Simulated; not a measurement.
# TiTe2 in the CdI2 structure: parallel and opposed starts

Aim: find out whether TiTe2 in the CdI2 structure keeps magnetic moments.

Calculated with an electronic-structure code; PBE with U = 2.7 eV on Ti d, ortho-atomic projectors; plane waves, U on orthogonalised atomic orbitals unless named otherwise, collinear spin, no spin–orbit coupling.

### 1. The starting structure

Symmetry: P-3m1, No. 164, trigonal system. The conventional cell has a = 3.807 Å, b = 3.807 Å, c = 6.403 Å, α = 90.00°, β = 90.00°, γ = 120.00°. Nearest to Ti lie 6 Te at 2.78 Å. Nearest to Te lie 3 Ti at 2.78 Å. CdI2 prototype, lattice guessed from radii. Farther neighbours and most contacts between anions are not listed.

This cell was built for the study (CdI2 prototype, lattice guessed from radii), not taken from an experiment; the compound need not form in this structure.

The cell was relaxed beforehand under PBE with U = 3 eV on Ti d, ortho-atomic projectors, D3(BJ) dispersion, from parallel moments.

### 2. A first run with parallel moments

One run in the crystal's own cell, under PBE with U = 2.7 eV on Ti d, ortho-atomic projectors, shows which elements keep a moment. Transition or f elements with 0.3 μB or more enter the spin model; moments induced on other atoms do not.

Input file input.yaml:

```yaml
crystal:
  lattice:
    - [3.806605158, 0.0, 0.0]
    - [-1.903302579, 3.296616769, 0.0]
    - [0.0, 0.0, 6.402815561]
  atoms:
    - { symbol: Ti, position: [0.0, 0.0, 0.0], spin: 1.0 }
    - { symbol: Te, position: [0.333333333, 0.666666667, 0.265416668] }
    - { symbol: Te, position: [0.666666667, 0.333333333, 0.734583332] }
magnetization:
  spin_polarized: true
kpoints:
  mp_grid: { grid: [8, 8, 4] }
hamiltonian:
  xc: pbe
  hubbard:
    sites: [{ species: Ti, l: d, u_eff: 2.7 }]
    projectors: ortho-atomic
scf:
  occupations: { method: fermi_dirac, width: 0.05 }
output:
  eigenvalues: true
```

On the command line:

```
> dft run input.yaml --threads 4 --pin off --max-ram 8192MiB --backend cpu --events-out ev --progress --plain --runs-dir out
```

Numbers of over 12 decimals in the logs are rounded to 6 here.

Log:

```text
Engine: dft, aarch64-unknown-linux-gnu
Pseudopotentials: kind: paw
Pseudopotential: Ti, paw, valence charge 12, recommended cutoff 420 eV (normal), Ti.paw
Pseudopotential: Te, paw, valence charge 16, recommended cutoff 420 eV (normal), Te.paw
Functional definition: PBE
  parameter kappa = 0.804
  parameter beta = 0.066725
  exchange = pbe_x(kappa = kappa, mu = beta*pi^2/3)
  correlation = pbe_c(beta = beta)
Crystal: 3 atoms, lattice volume = 80.348 Å³
Basis set: ecut = 420 eV, 1557 PW (Γ)
Bands: 27, of which v1, the nominal top of the filled ones, is band 22 counted from 1 (21 counted from 0)
Symmetry: 12 space group operations
Space group: P-3m1 (ITA 164), of the structure as read, at distance tolerance 4.3e-5 Å
Magnetic group: BNS 164.85 (UNI 1315), of the structure as read, at distance tolerance 4.3e-5 Å
k-points: 35 of 256
Non-local potential: Ti, projectors of the file, l = 0: 3, l = 1: 2, l = 2: 3, l = 3: 1
Non-local potential: Te, projectors of the file, l = 0: 2, l = 1: 2, l = 2: 2, l = 3: 2
PAW form: soft (Blöchl's): semilocal exchange-correlation on the pseudo side does not see the compensation charge
PAW one-centre angular grid: Ti, 590 points (default); XC on 64 Gauss nodes
PAW one-centre angular grid: Te, 590 points (default); XC on 64 Gauss nodes
Initial density: superposition of atomic densities (chi_scale 0.1, normalization cell)
Starting moments: Σ|m| = 1 μB on 1 of 3 sites
Initial wavefunctions: pseudopotential atomic-orbital guess
Functional: x = pbe(κ = 0.804, μ = 0.219515), c = pbe(β = 0.066725)
SCF iter   1: F=—  HF=-16459.059088 eV  |F-HF|=—  |Δ(HF+E_count)|=         —  Δρ=3.65e-2 (↑3.65e-2 ↓1.46e-2)  dr2=1.59e0  dr2_m=2.67e-1  M=0.215 μB ∫|m|=0.733 μB  β_m=0.30  ethr=3.10e-3  ⟨swp⟩=6.1  Hψ=8426  notcnv=0
preconditioner: auto → Kerker (q_TF=auto, 2.468 Å⁻¹)  [metal: Δε(μ)=0.100 eV  Ē_g=6.765 eV  σ=0.050 eV  W_gap=0.46  n_scr=22 (ndim 8)  ℏωp=16.6 eV  f_vac=0.002  D(μ)=0.91/eV (n_scr^D=2)]
spin=Collinear: Kerker preconditioning applied to the charge; magnetization (m = ρ↑ − ρ↓) channel mixes plain (no charge-response kernel on spin).
SCF iter   2: F=—  HF=-16458.972589 eV  |F-HF|=—  |Δ(HF+E_count)|=   8.65e-2  Δρ=1.63e-2 (↑1.63e-2 ↓1.37e-2)  dr2=5.80e-1  dr2_m=8.84e-2  M=0.303 μB ∫|m|=0.816 μB  β_m=0.30  ethr=3.10e-3  ⟨swp⟩=2.3  Hψ=2812  notcnv=0  defer=9
SCF iter   3: F=—  HF=-16459.032248 eV  |F-HF|=—  |Δ(HF+E_count)|=   5.97e-2  Δρ=1.19e-2 (↑1.11e-2 ↓1.19e-2)  dr2=4.83e-1  dr2_m=4.73e-2  M=0.297 μB ∫|m|=0.806 μB  β_m=0.30  ethr=1.32e-3  ⟨swp⟩=1.5  Hψ=2054  notcnv=0  defer=9
[...]
SCF iter  20: F=-16459.100048 eV  HF=-16459.100048 eV  |F-HF|=1.53e-8  |Δ(HF+E_count)|=   7.94e-8  Δρ=3.68e-6 (↑3.68e-6 ↓2.32e-6)  dr2=7.22e-9  dr2_m=4.78e-9  M=0.123 μB ∫|m|=0.300 μB  β_m=0.99  ethr=2.27e-10  ⟨swp⟩=2.4  Hψ=4666  notcnv=0
iter 21 did not close the SCF: its close was put off for a magnetic moment that had not settled (scf_convergence_deferred on its scf_iter line)
SCF iter  21: F=-16459.100048 eV  HF=-16459.100048 eV  |F-HF|=1.16e-10  |Δ(HF+E_count)|=   5.42e-8  Δρ=1.30e-6 (↑1.30e-6 ↓1.25e-6)  dr2=2.53e-9  dr2_m=7.68e-10  M=0.123 μB ∫|m|=0.300 μB  β_m=0.99  ethr=1.64e-11  ⟨swp⟩=1.4  Hψ=5671  notcnv=0
iter 22 did not close the SCF: its close was put off for a magnetic moment that had not settled (scf_convergence_deferred on its scf_iter line)
SCF iter  22: F=-16459.100048 eV  HF=-16459.100048 eV  |F-HF|=3.06e-10  |Δ(HF+E_count)|=   7.93e-9  Δρ=4.33e-7 (↑4.33e-7 ↓3.83e-7)  dr2=8.59e-11  dr2_m=1.06e-10  M=0.123 μB ∫|m|=0.300 μB  β_m=0.99  ethr=5.74e-12  ⟨swp⟩=1.1  Hψ=5632  notcnv=0
SCF iter  23: F=-16459.100048 eV  HF=-16459.100048 eV  |F-HF|=7.28e-12  |Δ(HF+E_count)|=  8.73e-10  Δρ=1.43e-7 (↑5.51e-8 ↓1.43e-7)  dr2=3.11e-11  dr2_m=4.97e-12  M=0.123 μB ∫|m|=0.300 μB  ethr=1.00e-12  ⟨swp⟩=1.1  Hψ=5628  notcnv=0
SCF 1 converged in 23 iterations: F = -16459.100048 eV  dr2 = 3.11e-11
[...]
SCF converged after 23 iterations
Magnetization: 0.1230 μB (22.0615 up, 21.9385 down)
Absolute magnetization: 0.3007 μB (∫|ρ↑−ρ↓|, with the PAW one-centre terms)
Spin contamination: 0.0099 ħ² per cell (⟨S²⟩ above its minimum at these occupations)
Per-site moments (μB) at R_I (Å): [(0.171433, 1.145985), (-0.029826, 1.145985), (-0.029826, 1.145985)]
Free energy (F): -16459.100048 eV
Harris-Foulkes:  -16459.100048 eV  (|F-HF|=7.28e-12)
Internal energy: -16459.093524 eV  (E = F + TS)
E sigma→0 (E₀):  -16459.096786 eV
Entropy (-TS):   -0.006523 eV (-2.174 meV/atom)
Fermi energy:    10.612610 eV
--- Per-component energies (eV) ---
  E_band       = -668.539516
  E_kinetic    = 632.763998
  E_local      = -3397.397492  (includes V_loc(G=0)·N_el)
  E_nonlocal   = -612.630401
  E_hartree    = 1984.501506
  E_xc         = -346.750158
  E_vxc        = -331.189361  (∫ρ·V_xc dr)
  E_hubbard    = 2.452804  (on-site DFT+U / exact-exchange correction)
  E_vhub       = 1.175675  (the Hubbard potential's part of the band-sum identity)
  E_paw        = -10372.020504  (= ΣΔE_a)
  E_vpaw       = -930.264574  (= ΣTr[D̂ρ^β])
  E_aug_tail   = -0.000227  (compensation charges beyond the density's cutoff)
  E_ewald      = -4350.013050
  E_smearing   = -0.006523  (= −TS)
  E_closure    = -0.000000  (closes the sum)
  Σ components = -16459.100048   (vs F -16459.100048, Δ=0.00e0)
--- Band table (eV; the first three rows and the last of 70) ---
  k-point 0 ↑: bands = [... 18 lower, 8.5147, 10.7829, 10.7829, 11.0706, 11.0896, 11.3345, 11.3345, 13.1948, ... 1 higher]
  k-point 1 ↑: bands = [... 18 lower, 8.5504, 9.5293, 10.7801, 10.7801, 11.1500, 11.1500, 11.5607, 13.4327, ... 1 higher]
  k-point 2 ↑: bands = [... 18 lower, 8.5884, 8.5884, 10.7849, 10.7849, 10.9802, 10.9802, 11.6311, 13.6566, ... 1 higher]
  k-point 34 ↓: bands = [... 18 lower, 7.1526, 7.3113, 8.5366, 8.7796, 11.5519, 11.9205, 11.9926, 12.8168, ... 1 higher]
Occupation matrices written to <dir>
```

Run time: 5 s. Hardware: 4 threads of Arm Neoverse V1, shared host; peak memory 0.53 GiB.

Spin moment in the sphere by atom:

| atom | spin moment in the sphere (μB) |
| --- | --- |
| Ti1 | 0.171 |
| Te2 | -0.030 |
| Te3 | -0.030 |

The run ends ferromagnetic; no element reaches 0.3 μB.

### 3. Parallel start

The parallel start is run again with a narrower occupation width, which is kinder to small moments.

Changes to input.yaml since step 2:

```diff
@@ -19,3 +19,3 @@
 scf:
-  occupations: { method: fermi_dirac, width: 0.05 }
+  occupations: { method: fermi_dirac, width: 0.04 }
 output:
```

Log:

```text
[...]
Crystal: 3 atoms, lattice volume = 80.348 Å³
Basis set: ecut = 420 eV, 1557 PW (Γ)
Bands: 27, of which v1, the nominal top of the filled ones, is band 22 counted from 1 (21 counted from 0)
Symmetry: 12 space group operations
[...]
k-points: 35 of 256
[...]
Starting moments: Σ|m| = 1 μB on 1 of 3 sites
[...]
SCF iter   1: F=—  HF=-16459.057684 eV  |F-HF|=—  |Δ(HF+E_count)|=         —  Δρ=3.65e-2 (↑3.65e-2 ↓1.47e-2)  dr2=1.59e0  dr2_m=2.68e-1  M=0.212 μB ∫|m|=0.733 μB  β_m=0.30  ethr=3.10e-3  ⟨swp⟩=6.2  Hψ=8497  notcnv=0
[...]
spin=Collinear: Resta preconditioning applied to the charge; magnetization (m = ρ↑ − ρ↓) channel mixes plain (no charge-response kernel on spin).
SCF iter   2: F=—  HF=-16458.959836 eV  |F-HF|=—  |Δ(HF+E_count)|=   9.78e-2  Δρ=1.43e-2 (↑1.43e-2 ↓1.43e-2)  dr2=6.00e-1  dr2_m=7.85e-2  M=0.325 μB ∫|m|=0.840 μB  β_m=0.30  ethr=3.10e-3  ⟨swp⟩=2.3  Hψ=2840  notcnv=0  defer=24
[...]
SCF iter  22: F=-16459.098920 eV  HF=-16459.098920 eV  |F-HF|=1.06e-10  |Δ(HF+E_count)|=   1.26e-9  Δρ=2.66e-7 (↑2.57e-7 ↓2.66e-7)  dr2=1.01e-10  dr2_m=3.29e-11  M=0.123 μB ∫|m|=0.303 μB  ethr=1.33e-11  ⟨swp⟩=1.0  Hψ=4817  notcnv=0
SCF 1 converged in 22 iterations: F = -16459.098920 eV  dr2 = 1.01e-10
[...]
SCF converged after 22 iterations
Magnetization: 0.1231 μB (22.0616 up, 21.9384 down)
Absolute magnetization: 0.3034 μB (∫|ρ↑−ρ↓|, with the PAW one-centre terms)
[...]
Per-site moments (μB) at R_I (Å): [(0.172467, 1.145985), (-0.030290, 1.145985), (-0.030290, 1.145985)]
Free energy (F): -16459.098920 eV
[...]
Internal energy: -16459.095086 eV  (E = F + TS)
E sigma→0 (E₀):  -16459.097003 eV
Entropy (-TS):   -0.003834 eV (-1.278 meV/atom)
Fermi energy:    10.611921 eV
[...]
--- Band table (eV; the first three rows and the last of 70) ---
  k-point 0 ↑: bands = [... 18 lower, 8.5143, 10.7822, 10.7822, 11.0679, 11.0897, 11.3350, 11.3350, 13.1946, ... 1 higher]
  k-point 1 ↑: bands = [... 18 lower, 8.5500, 9.5289, 10.7794, 10.7794, 11.1504, 11.1504, 11.5584, 13.4324, ... 1 higher]
  k-point 2 ↑: bands = [... 18 lower, 8.5879, 8.5879, 10.7842, 10.7842, 10.9807, 10.9807, 11.6286, 13.6564, ... 1 higher]
  k-point 34 ↓: bands = [... 18 lower, 7.1528, 7.3113, 8.5364, 8.7794, 11.5528, 11.9206, 11.9942, 12.8166, ... 1 higher]
Occupation matrices written to <dir>
```

Run time: 4.7 s. Hardware: 4 threads; peak memory 0.53 GiB.

Spin moment in the sphere by atom:

| atom | spin moment in the sphere (μB) |
| --- | --- |
| Ti1 | 0.172 |
| Te2 | -0.030 |
| Te3 | -0.030 |

The run ends ferromagnetic.

### 4. Compensated q=(0,0,1/2) +− start

Some crystals lose a parallel moment but keep an opposed one, so this pattern is tried.

input.yaml, the sections that differ from step 3:

```yaml
crystal:
  lattice:
    - [3.806605158, 0.0, 0.0]
    - [-1.903302579, 3.296616769, 0.0]
    - [0.0, 0.0, 12.805631122]
  atoms:
    - { symbol: Ti, position: [0.0, 0.0, 0.0], spin: 1.0 }
    - { symbol: Ti, position: [0.0, 0.0, 0.5], spin: -1.0 }
    - { symbol: Te, position: [0.333333333, 0.666666667, 0.132708334] }
    - { symbol: Te, position: [0.333333333, 0.666666667, 0.632708334] }
    - { symbol: Te, position: [0.666666667, 0.333333333, 0.367291666] }
    - { symbol: Te, position: [0.666666667, 0.333333333, 0.867291666] }
kpoints:
  mp_grid: { grid: [8, 8, 2] }
output:
  eigenvalues: true
  write_density: true
  write_potential: true
  elf: true
  volumetric_format: npy
# magnetization, hamiltonian, scf: as in step 3
```

Log:

```text
[...]
Crystal: 6 atoms, lattice volume = 160.697 Å³
Basis set: ecut = 420 eV, 3127 PW (Γ)
Bands: 54, of which v1, the nominal top of the filled ones, is band 44 counted from 1 (43 counted from 0)
Symmetry: 12 space group operations
[...]
k-points: 20 of 128
[...]
Starting moments: Σ|m| = 2 μB on 2 of 6 sites
[...]
k-point 1 ↑: bands = [... 40 lower, 10.7830, 10.7830, 11.1129, 11.1129, 11.1265, 11.1265, 11.2290, 11.2290, ... 6 higher]
  k-point 2 ↑: bands = [... 40 lower, 9.7405, 10.2384, 10.4140, 10.8054, 10.9287, 11.2516, 11.5570, 11.6026, ... 6 higher]
  k-point 19 ↓: bands = [... 40 lower, 8.2308, 8.2588, 8.4846, 8.4918, 11.3839, 11.6017, 11.7138, 11.7324, ... 6 higher]
Occupation matrices written to <dir>
[key lines of the parts left out:]
SCF converged after 24 iterations
Magnetization: 0.0000 μB (44.0000 up, 44.0000 down)
Free energy (F): -32918.199326 eV
Fermi energy:    10.592834 eV
```

The job ended after 7 s (4 threads; peak memory 0.79 GiB).

Spin moment in the sphere by atom:

| atom | spin moment in the sphere (μB) |
| --- | --- |
| Ti1 | 0.176 |
| Ti2 | -0.176 |
| Te3 | -0.028 |
| Te4 | 0.028 |
| Te5 | 0.028 |
| Te6 | -0.028 |

The run ends antiferromagnetic.

### 5. Compensated q=(0,1/2,1/2) +− start

Some crystals lose a parallel moment but keep an opposed one, so this pattern is tried.

This run holds the same structure in another cell (b 3.807 → 7.613 Å, c 12.806 → 7.449 Å, α 90.0 → 59.3°, β 90.0 → 104.8°).

input.yaml, the sections that differ from step 4:

```yaml
crystal:
  lattice:
    - [3.806605158, 0.0, 0.0]
    - [-3.806605158, 6.593233538, 0.0]
    - [-1.903302579, 3.296616769, 6.402815561]
  atoms:
    - { symbol: Ti, position: [0.0, 0.0, 0.0], spin: 1.0 }
    - { symbol: Ti, position: [0.0, 0.5, 0.0], spin: -1.0 }
    - { symbol: Te, position: [0.333333333, 0.2006249995, 0.265416668] }
    - { symbol: Te, position: [0.333333333, 0.7006249995, 0.265416668] }
    - { symbol: Te, position: [0.666666667, 0.7993750005, 0.734583332] }
    - { symbol: Te, position: [0.666666667, 0.2993750005, 0.734583332] }
kpoints:
  mp_grid: { grid: [10, 5, 10] }
output:
  eigenvalues: true
# magnetization, hamiltonian, scf: as in step 4
```

Log:

```text
[...]
Crystal: 6 atoms, lattice volume = 160.697 Å³
Basis set: ecut = 420 eV, 3121 PW (Γ)
Bands: 54, of which v1, the nominal top of the filled ones, is band 44 counted from 1 (43 counted from 0)
Symmetry: 4 space group operations
[...]
k-points: 141 of 500
[...]
Starting moments: Σ|m| = 2 μB on 2 of 6 sites
[...]
k-point 1 ↑: bands = [... 40 lower, 9.6019, 10.1762, 10.6493, 11.0426, 11.1931, 11.2771, 11.2834, 11.5042, ... 6 higher]
  k-point 2 ↑: bands = [... 40 lower, 9.4701, 9.9091, 10.2831, 11.0362, 11.1574, 11.1954, 11.2358, 11.6693, ... 6 higher]
  k-point 140 ↓: bands = [... 40 lower, 8.1969, 8.3004, 8.6451, 8.9326, 11.3439, 11.4879, 11.5786, 11.7084, ... 6 higher]
Occupation matrices written to <dir>
[key lines of the parts left out:]
SCF converged after 22 iterations
Magnetization: 0.0000 μB (44.0000 up, 44.0000 down)
Free energy (F): -32918.188883 eV
Fermi energy:    10.540546 eV
```

The job ended after 44 s (4 threads; peak memory 2 GiB).

Spin moment in the sphere by atom:

| atom | spin moment in the sphere (μB) |
| --- | --- |
| Ti1 | 0.217 |
| Ti2 | -0.217 |
| Te3 | 0.020 |
| Te4 | -0.020 |
| Te5 | 0.020 |
| Te6 | -0.020 |

The run ends antiferromagnetic.

### 6. Outcome

```json
{"start “parallel +”": "ferromagnetic, largest moment 0.172 μB, 0.3 meV an atom", "start “compensated q=(0,0,1/2) +−”": "antiferromagnetic, largest moment 0.176 μB, 0.0 meV an atom", "start “compensated q=(0,1/2,1/2) +−”": "antiferromagnetic, largest moment 0.217 μB, 1.7 meV an atom"}
```

TiTe2 in the CdI2 structure kept no moment of 0.3 μB in the first parallel run. Of the further starts the lowest ends antiferromagnetic, with moments up to 0.18 μB. Moments of this size hang on the mesh and the occupation width. Energies are taken at zero occupation width, and those of different cells carry their own mesh errors. The cell was built from a prototype and relaxed; a distortion that needs a larger cell, or another structure that the compound may prefer, is not captured.

[Logs and program files are shortened in this print: banners, set-up blocks, solver, clock and traceback lines can be left out without a mark of their own.]

[Logs are printed without paths, hosts, clocks, repeated set-up lines and the standing remarks that a program may print on its own settings, such as how far it seeks lower states.]

[Hosts, paths, dates, database ids (printed as entryN), source tags and the programs' standing remarks are cut or masked in the printed files.]

[Where a cell is said to come from a database of computed structures, the database is the Materials Project.]
